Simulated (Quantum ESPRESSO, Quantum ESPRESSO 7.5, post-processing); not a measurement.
# 1T-MnCl2, 1 layer: cutoff convergence

Wanted: the cheapest sound input for 1T-MnCl2, 1 layer, from a series that sets result against time.

Main program and level: Quantum ESPRESSO 7.5; plane-wave DFT, PBE, SPMS norm-conserving pseudopotentials.

This is a report of a sequence of runs, with most program output left out.

## 1. Starting point

The cell holds 3 atoms: 2 Cl and 1 Mn. Cell: a = 3.720 Å, b = 3.720 Å, c = 18.959 Å, α = 90.0°, β = 90.0°, γ = 120.0°. It derives from MnCl2. Vacuum lies along c.

## 2. Self-consistent run: ecutwfc 90 Ry, ecutrho 360 Ry

The first run is the reference of the series.

Input file c0.in:

```
&control
  prefix = 'c0'
  outdir = './out'
  pseudo_dir = './pseudo'
  calculation = 'scf'
  tprnfor = .true.
/
&system
  ibrav = 0
  nat = 3
  ntyp = 2
  ecutwfc = 90
  ecutrho = 360
  occupations = 'smearing'
  smearing = 'fd'
  degauss = 0.004
  assume_isolated = 'esm'
  esm_bc = 'bc1'
  nspin = 2
  starting_magnetization(2) = 0.67
/
&electrons
  conv_thr = 1e-07
  mixing_beta = 0.4
  electron_maxstep = 120
  mixing_mode = 'local-TF'
/
ATOMIC_SPECIES
  Cl  35.4500  17_Cl_7_1.9_1.9_pbe_n_v1.0.upf
  Mn  54.9380  25_Mn_15_1.8_2.3_pbe_n_v1.0.upf
CELL_PARAMETERS angstrom
  3.72000000000000 0.00000000000000 0.00000000000000
  -1.86000000000000 3.22161450207811 0.00000000000000
  0.00000000000000 0.00000000000000 18.95873454046228
ATOMIC_POSITIONS crystal
  Cl  0.666666666667 0.333333333333 -0.051657839722
  Mn  0.000000000000 0.000000000000 0.000000000000
  Cl  0.333333333333 0.666666666667 0.051657839722
K_POINTS automatic
  6 6 1 0 0 0
```

Command:

```console
> OMP_NUM_THREADS=1 mpirun -n 4 pw.x -nk 2 -in c0.in > c0.out
```

It took 2.5 min on 4 MPI ranks of Arm Neoverse V1, shared host; peak memory 0.77 GiB.

Read from the output:

```
free energy                                                    : -3769.7362 eV
Fermi energy                                                   : -4.557 eV
magnetization                                                  : 5 μB
absolute magnetization                                         : 5 μB
site moments                                                   : 0.1499, 4.165, 0.1499 μB
vacuum line at the lower end of the cell, over the Fermi level : 4.557 eV
vacuum line at the upper end of the cell, over the Fermi level : 4.557 eV
```

Electrostatic potential energy of an electron; zero at the Fermi level. Potential energy, planar mean against z:

```tsv
z (Å)	potential energy, planar mean (eV)
-9.0	4.56
-8.5	4.56
-8.0	4.56
-7.5	4.56
-7.0	4.56
-6.5	4.56
-6.0	4.56
-5.5	4.56
-5.0	4.56
-4.5	4.56
-4.0	4.55
-3.5	4.55
-3.0	4.50
-2.5	4.29
-2.0	3.19
-1.5	-1.77
-1.0	-7.74
-0.5	-9.54
0.0	-12.8
0.5	-9.54
1.0	-7.74
1.5	-1.77
2.0	3.19
2.5	4.29
3.0	4.50
3.5	4.55
4.0	4.55
4.5	4.56
5.0	4.56
5.5	4.56
6.0	4.56
6.5	4.56
7.0	4.56
7.5	4.56
8.0	4.56
8.5	4.56
9.0	4.56
```

The program's own clock; routines nest. Time by routine:

```tsv
routine	wall time (s)	calls
PWSCF	146.6	1
electrons	144.8	1
c_bands	114.7	26
cegterg	106.3	184
h_psi	91.41	1702
fftw	84.52	36652
vloc_psi	81.73	1702
mix_rho	15.2	26
sum_band	9.86	26
ffts	9.6	3071
add_vuspsi	4.83	1702
calbec	4.8	1730
h_psi:calbec	4.67	1702
v_of_rho	4.61	27
```

The vacuum levels are read from the outermost 0.7 Å of the cell on either side.

The run needed 26 iterations to bring the estimated error under 1e-07 Ry; the largest force on any atom, held or free, is 3.28 eV/Å, so this geometry is far from relaxed and its levels are not those of the real material. The cell keeps a moment of 5.0 μB.

Inside the slab this potential holds the local part of the pseudopotentials, which can be repulsive at the nuclei; only its value in the vacuum has a meaning of its own.

## 3. Ground state: ecutwfc 75 Ry, ecutrho 300 Ry

c1.in is the input of step 2 with these lines changed:

```diff
@@ -1,3 +1,3 @@
 &control
-  prefix = 'c0'
+  prefix = 'c1'
   outdir = './out'
@@ -11,4 +11,4 @@
   ntyp = 2
-  ecutwfc = 90
-  ecutrho = 360
+  ecutwfc = 75
+  ecutrho = 300
   occupations = 'smearing'
```

Command:

```console
> OMP_NUM_THREADS=1 mpirun -n 4 pw.x -nk 2 -in c1.in > c1.out
```

Elapsed: 74 s, on 4 MPI ranks; peak memory 0.56 GiB.

This step gave:

```
free energy  : -3769.7346 eV
site moments : 0.1499, 4.166, 0.1499 μB
```

The program's own clock; routines nest. Time by routine:

```tsv
routine	wall time (s)	calls
PWSCF	73.4	1
electrons	72.06	1
c_bands	55.17	22
cegterg	50.97	154
h_psi	42.92	1294
fftw	38.87	26812
vloc_psi	37.46	1294
mix_rho	8.53	22
sum_band	5.38	22
ffts	5.1	2399
v_of_rho	2.73	23
calbec	2.72	1322
add_vuspsi	2.71	1294
h_psi:calbec	2.62	1294
```

Counted from each run's own zero (the Fermi level), the vacuum level differs from the first run's by -0 meV.

## 4. SCF with pw.x: ecutwfc 60 Ry, ecutrho 240 Ry

c2.in is the input of step 3 with these lines changed:

```diff
@@ -1,3 +1,3 @@
 &control
-  prefix = 'c1'
+  prefix = 'c2'
   outdir = './out'
@@ -11,4 +11,4 @@
   ntyp = 2
-  ecutwfc = 75
-  ecutrho = 300
+  ecutwfc = 60
+  ecutrho = 240
   occupations = 'smearing'
```

Command:

```console
> OMP_NUM_THREADS=1 mpirun -n 4 pw.x -nk 2 -in c2.in > c2.out
```

Run time: 75 s. Hardware: 4 MPI ranks; peak memory 0.47 GiB.

Read from the output:

```
free energy  : -3769.4973 eV
site moments : 0.1502, 4.164, 0.1502 μB
```

The program's own clock; routines nest. Time by routine:

```tsv
routine	wall time (s)	calls
PWSCF	74.66	1
electrons	73.57	1
c_bands	55.79	33
cegterg	51.48	231
h_psi	44.15	1512
fftw	41.37	35909
vloc_psi	39.03	1512
mix_rho	8.36	33
sum_band	6.24	33
ffts	5.06	3194
v_of_rho	2.9	34
calbec	2.54	1540
add_vuspsi	2.52	1512
h_psi:calbec	2.47	1512
```

Counted from each run's own zero (the Fermi level), the vacuum level differs from the first run's by -0 meV.

## 5. SCF with pw.x: ecutwfc 51 Ry, ecutrho 204 Ry

c3.in is the input of step 4 with these lines changed:

```diff
@@ -1,3 +1,3 @@
 &control
-  prefix = 'c2'
+  prefix = 'c3'
   outdir = './out'
@@ -11,4 +11,4 @@
   ntyp = 2
-  ecutwfc = 60
-  ecutrho = 240
+  ecutwfc = 51
+  ecutrho = 204
   occupations = 'smearing'
```

Command:

```console
> OMP_NUM_THREADS=1 mpirun -n 4 pw.x -nk 2 -in c3.in > c3.out
```

Wall time 40 s (4 MPI ranks); peak memory 0.4 GiB.

This step gave:

```
free energy                                                    : -3768.1063 eV
Fermi energy                                                   : -4.544 eV
site moments                                                   : 0.152, 4.153, 0.152 μB
vacuum line at the lower end of the cell, over the Fermi level : 4.544 eV
vacuum line at the upper end of the cell, over the Fermi level : 4.544 eV
```

The program's own clock; routines nest. Time by routine:

```tsv
routine	wall time (s)	calls
PWSCF	39.31	1
electrons	38.6	1
c_bands	27.97	31
cegterg	24.13	217
h_psi	18.66	1571
fftw	15.05	32625
vloc_psi	14.99	1571
mix_rho	5.69	31
ffts	2.93	3440
sum_band	2.7	31
v_of_rho	2.01	32
add_vuspsi	1.81	1571
calbec	1.81	1599
h_psi:calbec	1.76	1571
```

Counted from each run's own zero (the Fermi level), the vacuum level differs from the first run's by -13 meV.

## 6. Self-consistent run: ecutwfc 42 Ry, ecutrho 168 Ry

c4.in is the input of step 5 with these lines changed:

```diff
@@ -1,3 +1,3 @@
 &control
-  prefix = 'c3'
+  prefix = 'c4'
   outdir = './out'
@@ -11,4 +11,4 @@
   ntyp = 2
-  ecutwfc = 51
-  ecutrho = 204
+  ecutwfc = 42
+  ecutrho = 168
   occupations = 'smearing'
```

Command:

```console
> OMP_NUM_THREADS=1 mpirun -n 4 pw.x -nk 2 -in c4.in > c4.out
```

It took 27 s on 4 MPI ranks; peak memory 0.33 GiB; 1.8 min of CPU time.

Numbers from this step:

```
free energy                                                    : -3762.7247 eV
Fermi energy                                                   : -4.481 eV
site moments                                                   : 0.1556, 4.098, 0.1556 μB
vacuum line at the lower end of the cell, over the Fermi level : 4.481 eV
vacuum line at the upper end of the cell, over the Fermi level : 4.481 eV
```

The program's own clock; routines nest. Time by routine:

```tsv
routine	wall time (s)	calls
PWSCF	26.61	1
electrons	25.97	1
c_bands	20.2	19
cegterg	18.46	136
h_psi	15.35	1122
fftw	13.82	23221
vloc_psi	13.36	1122
mix_rho	2.84	19
sum_band	1.85	19
ffts	1.65	1998
calbec	1.01	1150
v_of_rho	1	20
h_psi:calbec	0.97	1122
add_vuspsi	0.97	1122
```

Counted from each run's own zero (the Fermi level), the vacuum level differs from the first run's by -76 meV.

## 7. SCF with pw.x: ecutwfc 33 Ry, ecutrho 132 Ry

c5.in is the input of step 6 with these lines changed:

```diff
@@ -1,3 +1,3 @@
 &control
-  prefix = 'c4'
+  prefix = 'c5'
   outdir = './out'
@@ -11,4 +11,4 @@
   ntyp = 2
-  ecutwfc = 42
-  ecutrho = 168
+  ecutwfc = 33
+  ecutrho = 132
   occupations = 'smearing'
```

Command:

```console
> OMP_NUM_THREADS=1 mpirun -n 4 pw.x -nk 2 -in c5.in > c5.out
```

Wall time 17 s (4 MPI ranks); peak memory 0.28 GiB; 66 s of CPU time.

Read from the output:

* free energy: -3747.5643 eV
* energy at zero smearing: -3747.5642 eV
* Fermi energy: -4.160 eV
* site moments: 0.1569, 3.953, 0.1569 μB
* vacuum line at the lower end of the cell, over the Fermi level: 4.160 eV
* vacuum line at the upper end of the cell, over the Fermi level: 4.160 eV

The program's own clock; routines nest. Time by routine:

```tsv
routine	wall time (s)	calls
PWSCF	15.99	1
electrons	15.46	1
c_bands	11.84	20
cegterg	10.58	140
h_psi	8.43	1062
fftw	7.36	22654
vloc_psi	7.1	1062
mix_rho	1.78	20
sum_band	1.14	20
ffts	0.97	1949
calbec	0.68	1090
h_psi:calbec	0.65	1062
add_vuspsi	0.64	1062
v_of_rho	0.63	21
```

Counted from each run's own zero (the Fermi level), the vacuum level differs from the first run's by -397 meV.

## 8. Ground state: ecutwfc 27 Ry, ecutrho 108 Ry

c6.in is the input of step 7 with these lines changed:

```diff
@@ -1,3 +1,3 @@
 &control
-  prefix = 'c5'
+  prefix = 'c6'
   outdir = './out'
@@ -11,4 +11,4 @@
   ntyp = 2
-  ecutwfc = 33
-  ecutrho = 132
+  ecutwfc = 27
+  ecutrho = 108
   occupations = 'smearing'
```

Command:

```console
> OMP_NUM_THREADS=1 mpirun -n 4 pw.x -nk 2 -in c6.in > c6.out
```

It took 14 s on 4 MPI ranks; peak memory 0.24 GiB.

Numbers from this step:

```
free energy                                                    : -3725.7776 eV
energy at zero smearing                                        : -3725.7762 eV
Fermi energy                                                   : -3.955 eV
magnetization                                                  : 4.99 μB
absolute magnetization                                         : 4.99 μB
site moments                                                   : 0.1614, 3.790, 0.1614 μB
vacuum line at the lower end of the cell, over the Fermi level : 3.955 eV
vacuum line at the upper end of the cell, over the Fermi level : 3.955 eV
```

The program's own clock; routines nest. Time by routine:

```tsv
routine	wall time (s)	calls
PWSCF	13.77	1
electrons	13.33	1
c_bands	9.88	21
cegterg	8.82	147
h_psi	7.24	1123
fftw	6.67	21397
vloc_psi	6.3	1123
mix_rho	1.78	21
sum_band	1.09	21
ffts	1.01	2382
v_of_rho	0.53	22
calbec	0.48	1151
h_psi:calbec	0.46	1123
add_vuspsi	0.45	1123
```

Counted from each run's own zero (the Fermi level), the vacuum level differs from the first run's by -602 meV.

## 9. The series side by side

All levels:

```tsv
level	vacuum level over the Fermi level (eV)	its change from the first (meV)	energy from the first (meV an atom)	SCF iterations	wall time (s)	peak memory (GiB)	CPU time (s)
ecutwfc 90 Ry, ecutrho 360 Ry	4.557	0	0	26	147.2	0.77	588.3
ecutwfc 75 Ry, ecutrho 300 Ry	4.557	-0.3	0.5284	22	73.94	0.56	295.4
ecutwfc 60 Ry, ecutrho 240 Ry	4.557	-0.2	79.62	33	75.21	0.47	300.5
ecutwfc 51 Ry, ecutrho 204 Ry	4.544	-13.11	543.3	31	39.84	0.4	159.1
ecutwfc 42 Ry, ecutrho 168 Ry	4.481	-76.23	2337	19	27.14	0.33	108.3
ecutwfc 33 Ry, ecutrho 132 Ry	4.16	-396.8	7391	20	16.53	0.28	65.8
ecutwfc 27 Ry, ecutrho 108 Ry	3.955	-602.3	14653	21	14.31	0.24	56.91
```

## 10. What came out

* vacuum level over the Fermi level, ecutwfc 90 Ry, ecutrho 360 Ry: 4.557 eV
* cheapest step of the main series that, with all steps before it, keeps the vacuum level within 20 meV of the first: ecutwfc 51 Ry, ecutrho 204 Ry: -13 meV, 2.7 min of CPU time against 9.8 min
* setting with the largest shift of the level: ecutwfc 27 Ry, ecutrho 108 Ry: -602 meV

**Reading.** The cheapest step of the main series that, with all steps before it, keeps the vacuum level within 20 meV of the first is ecutwfc 51 Ry, ecutrho 204 Ry: -13 meV, 2.7 min of CPU time against 9.8 min. Over the series the energy moves by up to 14653 meV an atom and the vacuum level by up to 602 meV. At the customary cutoff (third row) the total energy is still 80 meV an atom off while the level is within 1 meV. The sheet is magnetic and may have a gap, in which case the Fermi level sits where the smearing puts it. The times come from a shared host and are rough. Peak memory is sampled during the run and can miss the peak. The geometry is as built, not relaxed.

[Logs are printed without paths, hosts, clocks, repeated set-up lines and the standing remarks that a program may print on its own settings, such as how far it seeks lower states.]

[Hosts, paths, dates, database ids (printed as entryN), source tags and the programs' standing remarks are cut or masked in the printed files.]

[Maps of the electrostatic potential energy from the unnamed code leave out the sawtooth potential of an applied field or a dipole correction, so their vacuum need not be flat; planar profiles and work functions include it.]
